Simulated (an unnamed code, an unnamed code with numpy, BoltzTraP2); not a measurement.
# PbO (invented, started as wurtzite): band edges, effective masses and transport, part 3 of 4

How do electrons and holes move in PbO (invented, started as wurtzite)? Find the band edges, their curvature and the transport coefficients against doping.

unnamed code; DFT PBEsol, scalar-relativistic, plane waves, PAW.

So far, gap on the ground-state mesh (eV): step 2 (a first look on a coarse mesh) 0.978; step 3 (rough relaxation) 1.83; step 4 (relaxation) 1.76; step 5 (tighter thresholds) 1.75. The relaxed cell has a = 4.175, c = 5.581 Å (conventional setting).

## Step 7: Locating the extrema

An extremum need not lie on a mesh point. Small steps around each candidate give slope and curvature, and a Newton step moves towards the true extremum.

The input, input.yaml:

```yaml
crystal:
  lattice:
    - [4.174851257, -3.432e-07, 0.0]
    - [-2.0874253313, 3.6155274172, 0.0]
    - [0.0, 0.0, 5.5813787867]
  atoms:
    - { symbol: Pb, position: [0.3333333333, 0.6666666667, -0.0218594197] }
    - { symbol: Pb, position: [0.6666666667, 0.3333333333, 0.4781405803] }
    - { symbol: O, position: [0.3333333333, 0.6666666667, 0.3968594197] }
    - { symbol: O, position: [0.6666666667, 0.3333333333, 0.8968594197] }
kpoints:
  mp_grid: { grid: [9, 9, 6] }
hamiltonian:
  xc: pbesol
scf:
  occupations: { method: gaussian, width: 0.01 }
  n_extra_bands: 10
output:
  eigenvalues: true
  eigenstates:
    kpoints:
      - [0.0, -0.5, 0.4]
      - [0.032075015, -0.516037505, 0.4]
      - [-3.0e-09, -0.472222221, 0.4]
      - [0.0, -0.5, 0.442881242]
      - [0.022680459, -0.491698373, 0.4]
      - [0.022680462, -0.530982085, 0.4]
      - [0.022680461, -0.511340229, 0.430321617]
      - [0.022680461, -0.511340229, 0.369678383]
      - [-2.0e-09, -0.480358144, 0.430321617]
      - [-2.0e-09, -0.480358144, 0.369678383]
      - [-0.032075015, -0.483962495, 0.4]
      - [3.0e-09, -0.527777779, 0.4]
      - [0.0, -0.5, 0.357118758]
      - [-0.022680459, -0.508301627, 0.4]
      - [-0.022680462, -0.469017915, 0.4]
      - [-0.022680461, -0.488659771, 0.369678383]
      - [-0.022680461, -0.488659771, 0.430321617]
      - [2.0e-09, -0.519641856, 0.369678383]
      - [2.0e-09, -0.519641856, 0.430321617]
checkpoint:
  read: start.run
  write: ck
  compress: false
  write_wavefunctions: false
  write_every: 100000
```

The run is started by

```
$ dft run input.yaml --threads 2 --pin off --max-ram 5120MiB --backend cpu --events-out ev --progress --plain --runs-dir out
```

Numbers of over 12 decimals in the logs are rounded to 6 here.

Output:

```text
[...]
Crystal: 4 atoms, lattice volume = 84.247 Å³
Basis set: ecut = 420 eV, 1633 PW (Γ)
Bands: 30, of which v1, the nominal top of the filled ones, is band 20 counted from 1 (19 counted from 0)
Symmetry: 12 space group operations
[...]
k-points: 48 of 486 (time reversal used)
[...]
SCF iter   2: F=-24630.160461 eV  HF=-24630.160461 eV  |F-HF|=3.06e-10  |Δ(HF+E_count)|=  6.00e-10  Δρ=8.69e-7  dr2=4.75e-10  ethr=1.00e-12  ⟨swp⟩=6.4  Hψ=5714  notcnv=0
SCF 1 converged in 2 iterations: F = -24630.160461 eV  dr2 = 4.75e-10
[...]
SCF converged after 2 iterations
Free energy (F): -24630.160461 eV
[...]
Internal energy: -24630.160461 eV  (E = F + TS)
E sigma→0 (E₀):  -24630.160461 eV
Fermi energy:    8.788123 eV
[...]
--- Band table (eV; the first three rows and the last of 48) ---
  k-point 0: bands = [... 16 lower, 4.8505, 5.6264, 5.6264, 5.6487, 11.6450, 12.5286, 12.5286, 13.2257, ... 6 higher]
  k-point 1: bands = [... 16 lower, 4.9067, 5.5806, 5.5806, 5.8368, 11.4814, 12.5130, 12.5130, 13.1124, ... 6 higher]
  k-point 2: bands = [... 16 lower, 5.4495, 5.4495, 5.6371, 6.2061, 11.2062, 12.5191, 12.5191, 12.6053, ... 6 higher]
  k-point 47: bands = [... 16 lower, 5.4617, 5.4617, 7.9111, 7.9111, 9.8559, 9.8559, 11.2867, 11.2867, ... 6 higher]
```

The job ended after 7 s (2 threads of Arm Neoverse V1, shared host; peak memory 0.36 GiB; 14 s of CPU time).

## Step 8: Search between mesh points

input.yaml, the sections that differ from step 7:

```yaml
output:
  eigenvalues: true
  eigenstates:
    kpoints:
      - [0.0, -0.5, 0.406603966]
      - [0.010691672, -0.505345835, 0.406603966]
      - [-1.0e-09, -0.49074074, 0.406603966]
      - [0.0, -0.5, 0.420897714]
      - [0.007560153, -0.497232791, 0.406603966]
      - [0.007560154, -0.510327362, 0.406603966]
      - [0.007560154, -0.503780076, 0.416711172]
      - [0.007560154, -0.503780076, 0.396496761]
      - [-1.0e-09, -0.493452715, 0.416711172]
      - [-1.0e-09, -0.493452715, 0.396496761]
      - [-0.010691672, -0.494654165, 0.406603966]
      - [1.0e-09, -0.50925926, 0.406603966]
      - [0.0, -0.5, 0.392310219]
      - [-0.007560153, -0.502767209, 0.406603966]
      - [-0.007560154, -0.489672638, 0.406603966]
      - [-0.007560154, -0.496219924, 0.396496761]
      - [-0.007560154, -0.496219924, 0.416711172]
      - [1.0e-09, -0.506547285, 0.396496761]
      - [1.0e-09, -0.506547285, 0.416711172]
# crystal, kpoints, hamiltonian, scf, checkpoint: as in step 7
```

Output:

```text
[...]
Crystal: 4 atoms, lattice volume = 84.247 Å³
Basis set: ecut = 420 eV, 1633 PW (Γ)
Bands: 30, of which v1, the nominal top of the filled ones, is band 20 counted from 1 (19 counted from 0)
Symmetry: 12 space group operations
[...]
k-points: 48 of 486 (time reversal used)
[...]
--- Band table (eV; the first three rows and the last of 48) ---
  k-point 0: bands = [... 16 lower, 4.8505, 5.6264, 5.6264, 5.6487, 11.6450, 12.5286, 12.5286, 13.2257, ... 6 higher]
  k-point 1: bands = [... 16 lower, 4.9067, 5.5806, 5.5806, 5.8368, 11.4814, 12.5130, 12.5130, 13.1124, ... 6 higher]
  k-point 2: bands = [... 16 lower, 5.4495, 5.4495, 5.6371, 6.2061, 11.2062, 12.5191, 12.5191, 12.6053, ... 6 higher]
  k-point 47: bands = [... 16 lower, 5.4617, 5.4617, 7.9111, 7.9111, 9.8559, 9.8559, 11.2867, 11.2867, ... 6 higher]
[key lines of the parts left out:]
SCF converged after 2 iterations
Free energy (F): -24630.160461 eV
Fermi energy:    8.788123 eV
```

It took 7 s on 2 threads; peak memory 0.36 GiB.

## Step 9: Curvature at the band edges

The curvature is taken from levels at small steps around each extremum, in 13 directions and at two step lengths.

input.yaml, the sections that differ from step 8:

```yaml
output:
  eigenvalues: true
  eigenstates:
    kpoints:
      - [0.0, -0.5, 0.406960153]
      - [0.005315586, -0.502657792, 0.406960153]
      - [0.0, -0.495396568, 0.406960153]
      - [0.0, -0.5, 0.414066585]
      - [0.003758686, -0.498624225, 0.406960153]
      - [0.003758687, -0.505134461, 0.406960153]
      - [0.003758687, -0.501879343, 0.411985159]
      - [0.003758687, -0.501879343, 0.401935146]
      [... 98 more points cut here ...]
# crystal, kpoints, hamiltonian, scf, checkpoint: as in step 8
```

Output:

```text
[...]
Crystal: 4 atoms, lattice volume = 84.247 Å³
Basis set: ecut = 420 eV, 1633 PW (Γ)
Bands: 30, of which v1, the nominal top of the filled ones, is band 20 counted from 1 (19 counted from 0)
Symmetry: 12 space group operations
[...]
k-points: 48 of 486 (time reversal used)
[...]
SCF iter   2: F=-24630.160461 eV  HF=-24630.160461 eV  |F-HF|=3.06e-10  |Δ(HF+E_count)|=  6.00e-10  Δρ=8.69e-7  dr2=4.75e-10  ethr=1.00e-12  ⟨swp⟩=6.4  Hψ=5714  notcnv=0
SCF 1 converged in 2 iterations: F = -24630.160461 eV  dr2 = 4.75e-10
[...]
SCF converged after 2 iterations
Free energy (F): -24630.160461 eV
[...]
Internal energy: -24630.160461 eV  (E = F + TS)
E sigma→0 (E₀):  -24630.160461 eV
Fermi energy:    8.788123 eV
[...]
--- Band table (eV; the first three rows and the last of 48) ---
  k-point 0: bands = [... 16 lower, 4.8505, 5.6264, 5.6264, 5.6487, 11.6450, 12.5286, 12.5286, 13.2257, ... 6 higher]
  k-point 1: bands = [... 16 lower, 4.9067, 5.5806, 5.5806, 5.8368, 11.4814, 12.5130, 12.5130, 13.1124, ... 6 higher]
  k-point 2: bands = [... 16 lower, 5.4495, 5.4495, 5.6371, 6.2061, 11.2062, 12.5191, 12.5191, 12.6053, ... 6 higher]
  k-point 47: bands = [... 16 lower, 5.4617, 5.4617, 7.9111, 7.9111, 9.8559, 9.8559, 11.2867, 11.2867, ... 6 higher]
```

Elapsed: 16 s, on 2 threads; peak memory 0.39 GiB.

This step gave:

```
gap                             : 1.681 eV
least direct gap at the extrema : 1.945 eV
```

Principal masses from central differences at 0.008 and 0.03 1/Å; none where several bands meet, where no mass tensor could be fitted or where the gap at the point is too small for a parabola. Band extrema:

```tsv
band	point	k1	k2	k3	valleys in the zone	degeneracy	E - E_VBM (eV)	direct gap there (eV)	m1 (m_e)	m2 (m_e)	m3 (m_e)	DOS mass of one valley (m_e)	conductivity mass (m_e)	non-parabolicity (1/eV)
conduction	(0,-0.5,0.41)	0	-0.5	0.407	6	1	1.681	2.259	0.492	1.81	2.72	1.34	1.02	-
valence	H	0.3333	0.3333	-0.5	2	2	0	1.945	-	-	-	-	-	-
```

Cartesian directions of the cell. Directional masses, by row:

```tsv
band	point	branch from the edge	offset from the edge (eV)	m along 100 (m_e)	m along 010 (m_e)	m along 001 (m_e)	m along 110 (m_e)	m along 101 (m_e)	m along 011 (m_e)	m along 111 (m_e)
conduction	(0,-0.5,0.41)	1	0	2.76	1.81	0.493	2.18	0.831	0.773	1.01
valence	H	1	0	0.676	0.678	1.01	0.677	8.97	8.9	3.92
valence	H	2	0	0.676	0.678	1.01	0.677	0.421	0.421	0.418
```

The refined gap is 1.681 eV, 73 meV under the value on the ground-state mesh, which misses an extremum. Spin–orbit coupling is left out, and with these heavy atoms it can move the edges and change the masses.

## Step 10: Boltzmann transport at constant relaxation time

The bands are interpolated by star functions and summed on a fine mesh. With rigid bands and one relaxation time τ, the Seebeck coefficient is free of τ and the conductivities scale with it.

This step: DFT PBEsol, scalar-relativistic, plane waves, PAW (unnamed code with numpy post-processing).

Numbers from this step:

| Item | Value |
| --- | --- |
| hole density-of-states mass at 300 K | 3.6 m_e, all valleys |
| electron density-of-states mass at 300 K | 3.93 m_e, all valleys; rough where light |
| gap used | 1.681 eV |

Rigid bands, constant relaxation time; rows that the mesh does not resolve are left out; y agrees with x. Transport, by row, the first 40 of 48 rows:

```tsv
T (K)	doping (cm^-3, + holes)	mu - E_VBM (eV)	S x (uV/K)	S z (uV/K)	sigma/tau x (1/(Ω m s))	sigma/tau z (1/(Ω m s))	kappa_e/tau x (W/(m K s))	kappa_e/tau z (W/(m K s))	S² sigma/tau x (W/(m K² s))	S² sigma/tau z (W/(m K² s))	R_H, B along z (cm³/C)	Lorenz number (1e-8 V²/K²)	conductivity mass (m_e)	minority/majority carriers	mean S with tau ~ 1/DOS (uV/K)
300	-1.00e21	1.764	-118.3	-113.5	1.48e19	5.39e19	9.43e13	4.10e14	2.07e11	6.95e11	-0.00618	2.39	1.01	4.00e-31	-58.8
300	-3.00e20	1.706	-194.4	-172.7	4.55e18	1.91e19	2.85e13	1.24e14	1.72e11	5.69e11	-0.0207	2.14	0.899	1.20e-29	-118.6
300	-1.00e20	1.669	-278.7	-254.1	1.52e18	6.84e18	9.35e12	4.05e13	1.18e11	4.41e11	-0.0621	2	0.855	1.60e-28	-201.2
300	-3.00e19	1.635	-378.5	-353.2	4.57e17	2.11e18	2.78e12	1.20e13	6.55e10	2.63e11	-0.207	1.94	0.839	2.00e-27	-300.5
300	-1.00e19	1.605	-472	-446.6	1.52e17	7.08e17	9.23e11	3.99e12	3.40e10	1.41e11	-0.621	1.92	0.835	1.90e-26	-393.8
300	-3.00e18	1.574	-575.4	-549.9	4.57e16	2.13e17	2.77e11	1.20e12	1.51e10	6.44e10	-2.07	1.92	0.833	2.10e-25	-497.1
300	-1.00e18	1.545	-669.9	-644.4	1.52e16	7.10e16	9.22e10	3.99e11	6.84e9	2.95e10	-6.21	1.91	0.833	1.90e-24	-591.6
300	-1.00e17	1.486	-868.3	-842.8	1.52e15	7.11e15	9.22e9	3.99e10	1.15e9	5.05e9	-62.1	1.91	0.832	1.90e-22	-790
300	1.00e17	0.1925	854.9	845.4	3.22e15	2.87e15	1.63e10	1.18e10	2.36e9	2.05e9	63.2	1.59	0.908	1.90e-22	825.1
300	1.00e18	0.1329	656.5	647	3.22e16	2.87e16	1.63e11	1.18e11	1.39e10	1.20e10	6.32	1.59	0.908	1.90e-24	626.8
300	3.00e18	0.1044	561.8	552.3	9.67e16	8.60e16	4.91e11	3.53e11	3.05e10	2.62e10	2.11	1.59	0.908	2.10e-25	532.2
300	1.00e19	0.073	458.2	448.5	3.22e17	2.86e17	1.64e12	1.18e12	6.77e10	5.76e10	0.633	1.6	0.908	1.90e-26	428.9
300	3.00e19	0.0436	364	353.8	9.66e17	8.58e17	4.96e12	3.57e12	1.28e11	1.07e11	0.211	1.61	0.909	2.00e-27	335.4
300	1.00e20	0.0089	261.7	250	3.22e18	2.85e18	1.70e13	1.22e13	2.20e11	1.78e11	0.064	1.66	0.911	1.60e-28	234.7
300	3.00e20	-0.0302	171.6	156	9.65e18	8.36e18	5.51e13	3.93e13	2.84e11	2.03e11	0.022	1.8	0.917	1.10e-29	143.8
300	1.00e21	-0.1007	91.7	67.4	3.23e19	2.41e19	2.18e14	1.43e14	2.71e11	1.09e11	0.00715	2.18	0.954	2.20e-31	52.9
600	-1.00e21	1.733	-189	-196	1.39e19	5.49e19	1.54e14	6.59e14	4.96e11	2.11e12	-0.00575	1.95	1.02	1.30e-15	-142.2
600	-3.00e20	1.654	-283.5	-283.4	4.27e18	1.71e19	4.66e13	2.10e14	3.43e11	1.37e12	-0.0197	1.97	0.989	2.00e-14	-219.8
600	-1.00e20	1.591	-375	-372.2	1.43e18	5.81e18	1.56e13	7.10e13	2.01e11	8.05e11	-0.0594	1.96	0.975	2.00e-13	-306.6
600	-3.00e19	1.527	-477.6	-473.8	4.31e17	1.76e18	4.68e12	2.14e13	9.82e10	3.94e11	-0.198	1.96	0.969	2.30e-12	-407.7
600	-1.00e19	1.47	-571.9	-567.9	1.44e17	5.87e17	1.56e12	7.15e12	4.70e10	1.89e11	-0.595	1.96	0.967	2.10e-11	-501.5
600	-3.00e18	1.407	-675.6	-671.4	4.31e16	1.76e17	4.68e11	2.15e12	1.97e10	7.94e10	-1.98	1.96	0.967	2.30e-10	-605
600	-1.00e18	1.351	-770.2	-766	1.44e16	5.87e16	1.56e11	7.16e11	8.52e9	3.45e10	-5.95	1.96	0.967	2.10e-9	-699.6
600	-1.00e17	1.232	-968.6	-964.4	1.44e15	5.87e15	1.56e10	7.16e10	1.35e9	5.46e9	-59.5	1.96	0.967	2.10e-7	-898
600	1.00e17	0.4368	937.9	907.7	3.22e15	2.44e15	3.51e10	1.96e10	2.83e9	2.01e9	69	1.68	0.952	2.10e-7	893.1
600	1.00e18	0.3177	739.5	709.3	3.22e16	2.44e16	3.51e11	1.96e11	1.76e10	1.23e10	6.9	1.68	0.952	2.10e-9	694.7
600	3.00e18	0.2608	644.8	614.6	9.66e16	7.31e16	1.05e12	5.87e11	4.02e10	2.76e10	2.3	1.68	0.952	2.30e-10	600
600	1.00e19	0.1983	541.2	510.9	3.22e17	2.44e17	3.51e12	1.96e12	9.43e10	6.35e10	0.69	1.69	0.953	2.10e-11	496.3
600	3.00e19	0.1406	446.8	416.3	9.66e17	7.28e17	1.06e13	5.89e12	1.93e11	1.26e11	0.23	1.69	0.953	2.30e-12	401.9
600	1.00e20	0.0755	344	312.9	3.22e18	2.40e18	3.55e13	1.98e13	3.81e11	2.35e11	0.0694	1.71	0.956	2.00e-13	298.8
600	3.00e20	0.0105	252.3	219.6	9.66e18	7.00e18	1.09e14	6.07e13	6.15e11	3.37e11	0.0234	1.77	0.964	1.80e-14	206.2
600	1.00e21	-0.0802	159.7	124.1	3.22e19	2.07e19	3.82e14	2.09e14	8.21e11	3.19e11	0.00725	1.91	0.994	9.60e-16	113.4
900	-1.00e21	1.69	-233.3	-234.5	1.33e19	5.42e19	2.09e14	7.49e14	7.25e11	2.98e12	-0.0053	1.6	1.05	2.90e-10	-198.2
900	-3.00e20	1.582	-332.7	-333.1	4.06e18	1.65e19	6.24e13	2.33e14	4.49e11	1.83e12	-0.0182	1.62	1.03	3.90e-9	-287.4
900	-1.00e20	1.493	-426	-425.9	1.36e18	5.53e18	2.08e13	7.88e13	2.47e11	1.00e12	-0.0549	1.62	1.03	3.70e-8	-377.5
900	-3.00e19	1.398	-529.3	-529	4.08e17	1.66e18	6.24e12	2.38e13	1.14e11	4.65e11	-0.184	1.62	1.02	4.20e-7	-479.6
900	-1.00e19	1.312	-623.8	-623.4	1.36e17	5.55e17	2.08e12	7.93e12	5.30e10	2.16e11	-0.551	1.63	1.02	3.80e-6	-573.8
900	-3.00e18	1.219	-727.3	-727.1	4.09e16	1.66e17	6.42e11	2.39e12	2.16e10	8.80e10	-1.84	1.65	1.02	4.20e-5	-677.2
900	-1.00e18	1.134	-820.1	-821.4	1.36e16	5.55e16	2.65e11	8.29e11	9.17e9	3.74e10	-5.49	1.82	1.02	3.80e-4	-770.7
900	-1.00e17	0.9577	-843.3	-988	1.53e15	5.82e15	5.30e11	4.22e11	1.09e9	5.69e9	-34.1	18.5	-	0.035	-857
```

Mean of the diagonal. Table of Seebeck coefficient by p-type doping:

```tsv
p-type doping (cm^-3)	300 K (μV/K)	600 K (μV/K)	900 K (μV/K)
1.0e17	852	928	884
1.0e18	653	729	775
3.0e18	559	635	682
1.0e19	455	531	578
3.0e19	361	437	484
1.0e20	258	334	380
3.0e20	166	241	287
1.0e21	83.6	148	189
```

The density of states has structure finer than the step of the table below, so its rows give means over 0.1 eV, whole bins alone (the curve runs from -1.5 to 3.18 eV). Peaks (eV: height): -0.72: 3.25, 1.88: 3.47, 2.04: 2.97, 2.36: 2.77.

Density of states against energy, zero at the valence-band maximum; means over each step:

```tsv
energy (eV)	density of states (states/eV/cell)
-1.4	1.66
-1.3	1.87
-1.2	2.22
-1.1	2.81
-1.0	2.75
-0.9	2.92
-0.8	3.00
-0.7	3.08
-0.6	2.89
-0.5	2.43
-0.4	2.10
-0.3	1.87
-0.2	1.76
-0.1	1.04
0.0	0.325
0.1	0
0.2	0
0.3	0
0.4	0
0.5	0
0.6	0
0.7	0
0.8	0
0.9	0
1.0	0
1.1	0
1.2	0
1.3	0
1.4	0
1.5	0
1.6	0
1.7	0.506
1.8	1.99
1.9	2.99
2.0	2.67
2.1	2.74
2.2	2.63
2.3	2.57
2.4	2.53
2.5	2.50
2.6	2.22
2.7	1.83
2.8	1.64
2.9	1.51
3.0	1.45
3.1	1.36
```

Settings: bands on 18×18×10 points, 1434 star functions (5 a point), sums on 99×99×63; no shift of the gap.

The thermal density-of-states mass of electrons, 3.9 mₑ, agrees with 4.4 mₑ from the curvature and the valley count.

[end of part 3 of 4]

[Launcher and loader lines and one remark on files are left out of these logs.]

[Logs are printed without paths, hosts, clocks, repeated set-up lines and the standing remarks that a program may print on its own settings, such as how far it seeks lower states.]

[Hosts, paths, dates, database ids (printed as entryN), source tags and the programs' standing remarks are cut or masked in the printed files.]
